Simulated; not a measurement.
# Al(100) + 1 ML O (top) / vacuum / Al(100): current against voltage, part 2 of 2

How does Al(100) + 1 ML O (top) / vacuum / Al(100) conduct as the bias rises, and where does the voltage fall?

unnamed code; plane-wave DFT, PBE, PAW files; relaxation of a short slab with its outermost layers held (the session's first sound run).

So far. Step 2 (Relaxing the junction's middle): The largest force component on a free atom ends at 0.0019 eV/Å, under the tolerance of 0.03, after 9 steps.

## 3. Under bias

Bulk layers are now laid under and over the relaxed middle, so that the leads repeat exactly. The density is solved on a 7×7 mesh with one point along the slab's normal, since vacuum closes the cell; the transmission takes a finer 14×14 mesh, because tunnelling weighs small parts of the zone. The current is taken at 300 K, and the energy step of 0.036 eV resolves that Fermi function; the density is filled with the wider smearing of 0.1 eV, which the coarser mesh needs. The outer part of each lead acts as a reservoir. Both signs of the bias are run because the two electrodes differ.

This step: plane-wave DFT, PBE, PAW files; density and current solved under bias between two reservoirs (Landauer), middle relaxed in a short slab, bulk layers laid on.

System of this step: Al(100) + 1 ML O (top) / vacuum / Al(100). The cell holds 26 atoms: 25 Al and 1 O. Cell: a = 2.862 Å, b = 2.862 Å, c = 67.502 Å, α = 90.0°, β = 90.0°, γ = 90.0°. It derives from Al. Regions: left lead, 14 atoms (13 Al and 1 O); right lead, 12 atoms (12 Al). Vacuum lies along c.

The input, input.yaml:

```yaml
crystal:
  lattice:
    - [2.862347037, 0.0, 0.0]
    - [0.0, 2.862347037, 0.0]
    - [0.0, 0.0, 67.5019853202]
  atoms:
    - { symbol: Al, position: [0.0, 0.0, 0.1037006536] }
    - { symbol: Al, position: [0.5, 0.5, 0.1336847347] }
    - { symbol: Al, position: [0.0, 0.0, 0.1636688158] }
    - { symbol: Al, position: [0.5, 0.5, 0.1936528968] }
    - { symbol: Al, position: [0.0, 0.0, 0.2236369779] }
    - { symbol: Al, position: [0.5, 0.5, 0.253621059] }
    - { symbol: Al, position: [0.0, 0.0, 0.28360514] }
    - { symbol: Al, position: [0.5, 0.5, 0.3135892211] }
    - { symbol: Al, position: [0.0, 0.0, 0.3435733022] }
    - { symbol: Al, position: [0.5, 0.5, 0.3735573832] }
    - { symbol: Al, position: [0.0, 0.0, 0.4035414643] }
    - { symbol: Al, position: [0.5, 0.5, 0.4346347527] }
    - { symbol: Al, position: [0.0, 0.0, 0.4638257123] }
    - { symbol: O, position: [0.0, 0.0, 0.4886262764] }
    - { symbol: Al, position: [0.0, 0.0, 0.5648185703] }
    - { symbol: Al, position: [0.5, 0.5, 0.5964585357] }
    - { symbol: Al, position: [0.0, 0.0, 0.6264426168] }
    - { symbol: Al, position: [0.5, 0.5, 0.6564266978] }
    - { symbol: Al, position: [0.0, 0.0, 0.6864107789] }
    - { symbol: Al, position: [0.5, 0.5, 0.71639486] }
    - { symbol: Al, position: [0.0, 0.0, 0.746378941] }
    - { symbol: Al, position: [0.5, 0.5, 0.7763630221] }
    - { symbol: Al, position: [0.0, 0.0, 0.8063471032] }
    - { symbol: Al, position: [0.5, 0.5, 0.8363311842] }
    - { symbol: Al, position: [0.0, 0.0, 0.8663152653] }
    - { symbol: Al, position: [0.5, 0.5, 0.8962993464] }
kpoints:
  mp_grid: { grid: [7, 7, 1] }
hamiltonian:
  xc: pbe
scf:
  occupations: { method: fermi_dirac, width: 0.1 }
  max_iter: 80
output:
  current_voltage:
    leads: [[4, 6], [20, 22]]
    bias: [0.5, -0.5, 1.0, -1.0]
    kmesh: [14, 14]
    de: 0.036
    electrode_ends: [13, 14]
  write_potential: true
  write_density: true
  volumetric_format: npy
  elf: true
```

Command:

```
> dft run input.yaml --threads 8 --pin off --max-ram 14336MiB --backend cpu --events-out ev --progress --plain --runs-dir out
```

Numbers of over 12 decimals in the logs are rounded to 6 here.

Output:

```text
[...]
Crystal: 26 atoms, lattice volume = 553.046 Å³
Basis set: ecut = 420 eV, 10829 PW (Γ)
Bands: 67, of which v1, the nominal top of the filled ones, is band 41 counted from 1 (40 counted from 0)
Symmetry: 8 space group operations
[...]
k-points: 10 of 49
[...]
SCF iter   1: F=—  HF=-14016.997643 eV  |F-HF|=—  |Δ(HF+E_count)|=         —  Δρ=4.27e-2  dr2=5.76e3  ethr=1.77e-3  ⟨swp⟩=12.5  Hψ=4627  notcnv=0  defer=13
[...]
SCF iter  13: F=-14001.759239 eV  HF=-14001.759239 eV  |F-HF|=3.71e-9  |Δ(HF+E_count)|=   2.82e-9  Δρ=3.64e-7  dr2=4.02e-9  ethr=1.23e-10  ⟨swp⟩=15.7  Hψ=1707  notcnv=0
the search or the solves at the SCF's close seem to have found levels that the self-consistency loop had missed (the run counts 1). By its estimate they hold 4.74e-9 electrons. The energies and the density leave them out; if the run goes on with those levels, later outputs use occupations computed again with them
SCF 1 converged in 13 iterations: F = -14001.759239 eV  dr2 = 4.02e-9
[...]
bias +0 V, iteration  1: dr2 1.40e-1 eV, mean Fermi level 4.8487 eV
bias +0 V, iteration  2: dr2 7.60e-4 eV, mean Fermi level 4.8430 eV
bias +0 V, iteration  3: dr2 1.34e-4 eV, mean Fermi level 4.8426 eV
bias +0 V, iteration  4: dr2 2.56e-5 eV, mean Fermi level 4.8423 eV
bias +0 V, iteration  5: dr2 1.95e-6 eV, mean Fermi level 4.8421 eV
bias +0 V, iteration  6: dr2 6.61e-8 eV, mean Fermi level 4.8421 eV
bias +0.5 V, iteration  1: dr2 1.05e2 eV, mean Fermi level 4.7868 eV
bias +0.5 V, iteration  2: dr2 8.43e0 eV, mean Fermi level 4.8190 eV
bias +0.5 V, iteration  3: dr2 6.54e-3 eV, mean Fermi level 4.8326 eV
bias +0.5 V, iteration  4: dr2 8.72e-4 eV, mean Fermi level 4.8324 eV
bias +0.5 V, iteration  5: dr2 2.13e-4 eV, mean Fermi level 4.8322 eV
bias +0.5 V, iteration  6: dr2 1.47e-5 eV, mean Fermi level 4.8320 eV
bias +0.5 V, iteration  7: dr2 6.10e-6 eV, mean Fermi level 4.8321 eV
bias +0.5 V, iteration  8: dr2 4.08e-7 eV, mean Fermi level 4.8321 eV
bias +0.5 V, iteration  9: dr2 3.48e-8 eV, mean Fermi level 4.8321 eV
bias -0.5 V, iteration  1: dr2 1.35e-3 eV, mean Fermi level 4.8512 eV
bias -0.5 V, iteration  2: dr2 2.25e-5 eV, mean Fermi level 4.8522 eV
bias -0.5 V, iteration  3: dr2 1.79e-6 eV, mean Fermi level 4.8523 eV
bias -0.5 V, iteration  4: dr2 5.94e-7 eV, mean Fermi level 4.8524 eV
bias -0.5 V, iteration  5: dr2 1.87e-8 eV, mean Fermi level 4.8524 eV
bias +1 V, iteration  1: dr2 6.37e-3 eV, mean Fermi level 4.8198 eV
bias +1 V, iteration  2: dr2 6.61e-4 eV, mean Fermi level 4.8229 eV
bias +1 V, iteration  3: dr2 6.31e-5 eV, mean Fermi level 4.8232 eV
bias +1 V, iteration  4: dr2 2.17e-6 eV, mean Fermi level 4.8236 eV
bias +1 V, iteration  5: dr2 3.48e-7 eV, mean Fermi level 4.8236 eV
bias +1 V, iteration  6: dr2 9.75e-8 eV, mean Fermi level 4.8236 eV
bias -1 V, iteration  1: dr2 6.42e-3 eV, mean Fermi level 4.8589 eV
bias -1 V, iteration  2: dr2 2.03e-3 eV, mean Fermi level 4.8626 eV
bias -1 V, iteration  3: dr2 1.47e-3 eV, mean Fermi level 4.8640 eV
bias -1 V, iteration  4: dr2 1.25e-5 eV, mean Fermi level 4.8641 eV
bias -1 V, iteration  5: dr2 1.27e-6 eV, mean Fermi level 4.8644 eV
bias -1 V, iteration  6: dr2 1.86e-7 eV, mean Fermi level 4.8644 eV
bias -1 V, iteration  7: dr2 2.18e-8 eV, mean Fermi level 4.8644 eV
transmission: 137 of 1332 steps passed
transmission: 269 of 1332 steps passed
[...]
transmission: 1332 of 1332 steps passed
[...]
SCF converged after 13 iterations
Free energy (F): -14001.759239 eV
[...]
Internal energy: -14001.410172 eV  (E = F + TS)
E sigma→0 (E₀):  -14001.584706 eV
Entropy (-TS):   -0.349068 eV (-13.426 meV/atom)
Fermi energy:    4.853425 eV
[...]
--- Band table (eV; the first three rows and the last of 10) ---
  k-point 0: bands = [... 37 lower, 8.1105, 8.4686, 8.9668, 9.3017, 9.8826, 10.1007, 10.1345, 10.2866, ... 22 higher]
  k-point 1: bands = [... 37 lower, 6.6563, 6.6915, 6.8324, 6.9174, 7.2008, 7.2901, 7.3221, 7.6253, ... 22 higher]
  k-point 2: bands = [... 37 lower, 3.9934, 4.1084, 4.4876, 4.6914, 4.9908, 5.0826, 5.2460, 5.3656, ... 22 higher]
  k-point 9: bands = [... 37 lower, 4.0613, 4.1822, 4.3141, 4.3658, 4.4785, 4.6987, 4.7317, 4.7874, ... 22 higher]
--- Current–voltage curve ---
  leads      : [4, 6] from 7.00 to 27.24 and [20, 22] from 40.26 to 60.50 Å, reservoirs outside 19.88 and 47.62
  electrodes : end at 32.98 and 38.13 Å
  density    : 116 bands, filled at a thermal energy of 1.000e-1 eV; current at 300 K
  bias (V)   current (A)   every other point   every other energy   edges, levels   drop (V)   electrons moved   misfit (meV)   iterations
        +0      0.0000e0            0.0000e0             0.0000e0        0.0000e0     +0.000            0.00e0           22.4   6
      +0.5     2.7673e-8           2.2505e-8            2.7933e-8      3.7408e-10     +0.495           6.80e-3           23.9   9
      -0.5    -2.4498e-8          -1.2301e-8           -2.4497e-8      6.5823e-13     -0.495          -6.83e-3           22.5   5
        +1     1.0294e-7           1.1395e-7            1.0293e-7      5.7582e-11     +0.990           1.36e-2           25.5   6
        -1    -2.4867e-8          -2.2581e-8           -2.4866e-8      2.5861e-11     -0.991          -1.37e-2           22.6   7
  At 0 V the conductance is 2.2554e-8 S, 2.7529e11 S/m².
```

Elapsed: 4.2 min, on 8 threads of Arm Neoverse V1, shared host; peak memory 2.7 GiB; 27 min of CPU time.

The column dr2 measures how far the density is from self-consistency, as an energy; F and HF (Harris–Foulkes) agree once it is small.

This run has no spin polarisation although its electron count is odd.

This step gave:

- free energy: -14001.7592 eV
- energy at zero smearing: -14001.5847 eV
- Fermi energy: 4.853 eV
- conductance at 0 V: 2.75e11 S/m²
- conductance at 0 V per cell: 2.91e-4 G₀
- current at 0.5 V: 2.77e-8 A
- voltage drop at 0.5 V: 0.4950 V
- current at -0.5 V: -2.45e-8 A
- voltage drop at -0.5 V: -0.4954 V
- current at 1 V: 1.03e-7 A
- voltage drop at 1 V: 0.9902 V
- current at -1 V: -2.49e-8 A
- voltage drop at -1 V: -0.9912 V
- cell area: 8.193 Å²
- I/V at the lowest positive bias, per cell: 7.14e-4 G₀

Cell area 8.193 Å². Current through one cell, I against bias:

| bias (V) | current through one cell, I (nA) |
| --- | --- |
| -1.000 | -24.9 |
| -0.500 | -24.5 |
| 0.000 | 0 |
| 0.500 | 27.7 |
| 1.000 | 103 |

Curves for up to five of the biases; the window between the two Fermi levels is ±V/2. Table of transmission per spin, zone mean by energy, zero at the mean Fermi level; read off at these points:

| energy (eV) | 0 V | 0.5 V | -0.5 V | 1 V | -1 V |
| --- | --- | --- | --- | --- | --- |
| -0.792 | - | - | - | 7.6e-4 | 4.6e-4 |
| -0.720 | - | - | - | 9.1e-4 | 7.4e-4 |
| -0.648 | - | - | - | 0.00298 | 1.3e-4 |
| -0.540 | - | 0.00144 | 5.9e-4 | 0.00133 | 1.2e-4 |
| -0.468 | - | 0.00128 | 3.9e-4 | 0.00151 | 2.1e-4 |
| -0.396 | - | 0.00137 | 3.5e-4 | 0.00166 | 2.0e-4 |
| -0.324 | - | 5.9e-4 | 2.9e-4 | 0.00196 | 1.7e-4 |
| -0.252 | 6.0e-4 | 8.3e-4 | 3.8e-4 | 0.00276 | 2.0e-4 |
| -0.144 | 5.1e-4 | 5.7e-4 | 3.1e-4 | 9.7e-4 | 2.4e-4 |
| -0.072 | 2.7e-4 | 6.6e-4 | 2.9e-4 | 0.00108 | 2.9e-4 |
| 0.000 | 2.7e-4 | 0.00100 | 3.1e-4 | 0.00143 | 3.6e-4 |
| 0.072 | 3.7e-4 | 5.5e-4 | 5.8e-4 | 0.00106 | 4.5e-4 |
| 0.144 | 3.6e-4 | 7.4e-4 | 3.5e-4 | 7.9e-4 | 3.3e-4 |
| 0.252 | 6.1e-4 | 0.00103 | 3.8e-4 | 0.00170 | 3.3e-4 |
| 0.324 | - | 7.3e-4 | 4.1e-4 | 6.8e-4 | 4.5e-4 |
| 0.396 | - | 4.8e-4 | 4.4e-4 | 0.00105 | 3.5e-4 |
| 0.468 | - | 5.7e-4 | 5.4e-4 | 5.2e-4 | 3.6e-4 |
| 0.540 | - | 7.9e-4 | 4.9e-4 | 7.0e-4 | 3.9e-4 |
| 0.648 | - | - | - | 6.2e-4 | 4.3e-4 |
| 0.720 | - | - | - | 7.9e-4 | 5.6e-4 |
| 0.792 | - | - | - | 7.2e-4 | 4.6e-4 |

Table of open channels of the leads at 0 V, zone mean by energy, zero at the Fermi level:

| energy (eV) | channels left | channels right |
| --- | --- | --- |
| -0.288 | 1.62 | 1.62 |
| -0.252 | 1.62 | 1.54 |
| -0.216 | 1.56 | 1.56 |
| -0.180 | 1.56 | 1.60 |
| -0.144 | 1.60 | 1.60 |
| -0.108 | 1.60 | 1.62 |
| -0.072 | 1.66 | 1.66 |
| -0.036 | 1.66 | 1.66 |
| 0.000 | 1.70 | 1.62 |
| 0.036 | 1.62 | 1.62 |
| 0.072 | 1.62 | 1.62 |
| 0.108 | 1.62 | 1.70 |
| 0.144 | 1.70 | 1.68 |
| 0.180 | 1.68 | 1.67 |
| 0.216 | 1.67 | 1.67 |
| 0.252 | 1.63 | 1.63 |
| 0.288 | 1.63 | 1.63 |

Table of Hartree potential energy less that at 0 V, planar mean by z:

| z (Å) | 0.5 V (eV) | -0.5 V (eV) | 1 V (eV) | -1 V (eV) |
| --- | --- | --- | --- | --- |
| 0.0 | -0.0139 | 0.00496 | -0.0376 | -8.4e-4 |
| 2.5 | 0.106 | -0.115 | 0.206 | -0.246 |
| 5.0 | 0.217 | -0.223 | 0.434 | -0.458 |
| 7.5 | 0.240 | -0.234 | 0.481 | -0.468 |
| 10.0 | 0.240 | -0.237 | 0.481 | -0.472 |
| 12.5 | 0.240 | -0.245 | 0.481 | -0.487 |
| 15.0 | 0.240 | -0.241 | 0.481 | -0.480 |
| 17.5 | 0.239 | -0.231 | 0.480 | -0.461 |
| 20.0 | 0.240 | -0.235 | 0.481 | -0.469 |
| 22.5 | 0.240 | -0.239 | 0.481 | -0.477 |
| 25.0 | 0.240 | -0.240 | 0.481 | -0.478 |
| 27.5 | 0.240 | -0.239 | 0.480 | -0.477 |
| 30.0 | 0.240 | -0.240 | 0.481 | -0.477 |
| 32.5 | 0.237 | -0.237 | 0.473 | -0.471 |
| 35.0 | 0.0120 | -0.00893 | 0.0270 | -0.0142 |
| 37.5 | -0.261 | 0.262 | -0.520 | 0.526 |
| 40.0 | -0.259 | 0.260 | -0.517 | 0.522 |
| 42.5 | -0.259 | 0.260 | -0.517 | 0.521 |
| 45.0 | -0.259 | 0.260 | -0.517 | 0.522 |
| 47.5 | -0.255 | 0.260 | -0.508 | 0.521 |
| 50.0 | -0.252 | 0.260 | -0.503 | 0.521 |
| 52.5 | -0.261 | 0.261 | -0.519 | 0.523 |
| 55.0 | -0.263 | 0.260 | -0.524 | 0.522 |
| 57.5 | -0.258 | 0.260 | -0.516 | 0.522 |
| 60.0 | -0.257 | 0.260 | -0.511 | 0.522 |
| 62.5 | -0.240 | 0.238 | -0.487 | 0.476 |
| 65.0 | -0.133 | 0.126 | -0.280 | 0.246 |

ELF in the ca plane at fractional y = 0.000, with atoms of Al and O within 0.2 Å of it. It is the smooth field of the valence electrons, not physical close to the nuclei.

Values, 5 rows by 16 columns, each cell a mean:
```
0.47 0.31 0.41 0.15 0.47 0.30 0.41 0.12 0.73 0.79 0.27 0.02 0.52 0.51 0.26 0.39
0.57 0.51 0.61 0.58 0.57 0.51 0.64 0.43 0.45 0.44 0.08 0.01 0.38 0.78 0.65 0.53
0.59 0.60 0.61 0.62 0.58 0.60 0.65 0.48 0.15 0.07 0.01 0.01 0.30 0.75 0.67 0.58
0.55 0.44 0.57 0.45 0.55 0.44 0.60 0.33 0.62 0.65 0.14 0.02 0.43 0.73 0.54 0.49
0.43 0.27 0.34 0.14 0.43 0.26 0.32 0.11 0.69 0.77 0.31 0.02 0.55 0.47 0.25 0.36
```
Columns run along c (16.0 Å, from fractional 0.36 to 0.59 of the cell), rows up along a (2.9 Å). Atoms in or near the plane, at fractional coordinates: Al at (0.40, 0.00), Al at (0.46, 0.00), O at (0.49, 0.00), Al at (0.56, 0.00).

Valence density in the ca plane at fractional y = 0.000, with atoms of Al and O within 0.2 Å of it. It is the smooth field of the valence electrons, not physical close to the nuclei.

Values in e/Å³, 5 rows by 16 columns, each cell a mean:
```
0.2 0.1 0.2 0.1 0.2 0.1 0.2 0.1 2.1 2.1 0.0 0.0 0.0 0.1 0.1 0.1
0.2 0.2 0.2 0.2 0.2 0.2 0.2 0.2 0.3 0.2 0.0 0.0 0.0 0.2 0.2 0.2
0.2 0.2 0.2 0.2 0.2 0.2 0.2 0.2 0.1 0.1 0.0 0.0 0.0 0.1 0.2 0.2
0.2 0.2 0.2 0.2 0.2 0.2 0.2 0.2 0.6 0.5 0.0 0.0 0.0 0.2 0.2 0.2
0.2 0.1 0.2 0.1 0.2 0.1 0.2 0.1 2.9 3.0 0.0 0.0 0.0 0.1 0.1 0.1
```
Columns run along c (16.0 Å, from fractional 0.36 to 0.59 of the cell), rows up along a (2.9 Å). Atoms in or near the plane, at fractional coordinates: Al at (0.40, 0.00), Al at (0.46, 0.00), O at (0.49, 0.00), Al at (0.56, 0.00).

Electrostatic potential energy in the ca plane at fractional y = 0.000, with atoms of Al and O within 0.2 Å of it. With pseudopotentials it is smooth inside the atoms' cores, unlike the true potential.

Values in eV, 5 rows by 16 columns, each cell a mean:
```
  1   6  -5  -9   1   6  -4  -8  -9  -3  13  11   7  -8  -9   4
  5   5   2  -4   5   5   3  -3   8  12  13  11   8   0  -2   5
  5   4   5   3   6   4   5   3  10  13  13  11   9   5   4   5
  4   6   0  -9   4   6   0  -8   3   8  13  11   8  -4  -7   5
  0   7  -6  -6   0   7  -5  -4 -12  -6  13  11   7  -8  -7   4
```
Columns run along c (16.0 Å, from fractional 0.36 to 0.59 of the cell; values clipped at the 3rd and 97th percentile), rows up along a (2.9 Å). Atoms in or near the plane, at fractional coordinates: Al at (0.40, 0.00), Al at (0.46, 0.00), O at (0.49, 0.00), Al at (0.56, 0.00).

The biased cycles converged, and the potential of a lead differs from one period to the next by at most 26 meV, within some hundredths of an eV as wanted.

By hand: at 1 V the transmission averages 0.00130 per spin between −V/2 and V/2, so I ≈ G0 T V = 7.748×10⁻⁵ S × 0.00130 × 1 V = 1.0e-7 A, against 1.0e-7 A from the program's sum.

## 4. Differences of the sweep

This step: plane-wave DFT, PBE, PAW files; density and current solved under bias between two reservoirs (Landauer), differences of the sweep.

The dI/dV by differences by bias:

| bias (V) | dI/dV by differences (G0 a cell) |
| --- | --- |
| -0.750 | 9.5e-6 |
| -0.250 | 6.3e-4 |
| 0.250 | 7.1e-4 |
| 0.750 | 0.00194 |

Rectification, by row:

| \|V\| (V) | I(+V) / \|I(-V)\| |
| --- | --- |
| 0.5 | 1.13 |
| 1 | 4.14 |

## 5. What came out

| Quantity | Value |
| --- | --- |
| conductance at 0 V | 2.8e11 S/m² |
| current density at -1 V | -3.04e11 A/m² |
| current density at -0.5 V | -2.99e11 A/m² |
| current density at 0.5 V | 3.38e11 A/m² |
| current density at 1 V | 1.26e12 A/m² |
| voltage drop at 1 V | 0.990 V |

The junction passes 1.3e12 A/m² at 1 V and has a conductance of 2.8e11 S/m² at 0 V. With 2.9e-4 G0 per surface cell the junction is in the tunnelling regime. 99.0 % of the bias falls between the cuts in the two leads at 1 V, the rest at the reservoirs. From 0.5 to 1 V in size, I/V changes by a factor of 1.9 on the positive branch (superlinear) and 0.51 on the negative one (sublinear). The conductance at 0 V is 0.41 times I/V at 0.5 V: the 0 V transmission averaged over ±0.25 eV is 3.8e-4; the step from there to 7.1e-4 is the change of the transmission under bias. On every other k-point the current differs by up to 50 % (at -0.5 V), so the mesh isn't converged. After relaxation the O layer stands 1.7 Å over the lower face and 5.1 Å under the upper one. A full monolayer in a 1×1 cell is an idealisation; many of these adsorbates order at lower coverage.

[Logs are printed without paths, hosts, clocks, repeated set-up lines and the standing remarks that a program may print on its own settings, such as how far it seeks lower states.]

[Hosts, paths, dates, database ids (printed as entryN), source tags and the programs' standing remarks are cut or masked in the printed files.]
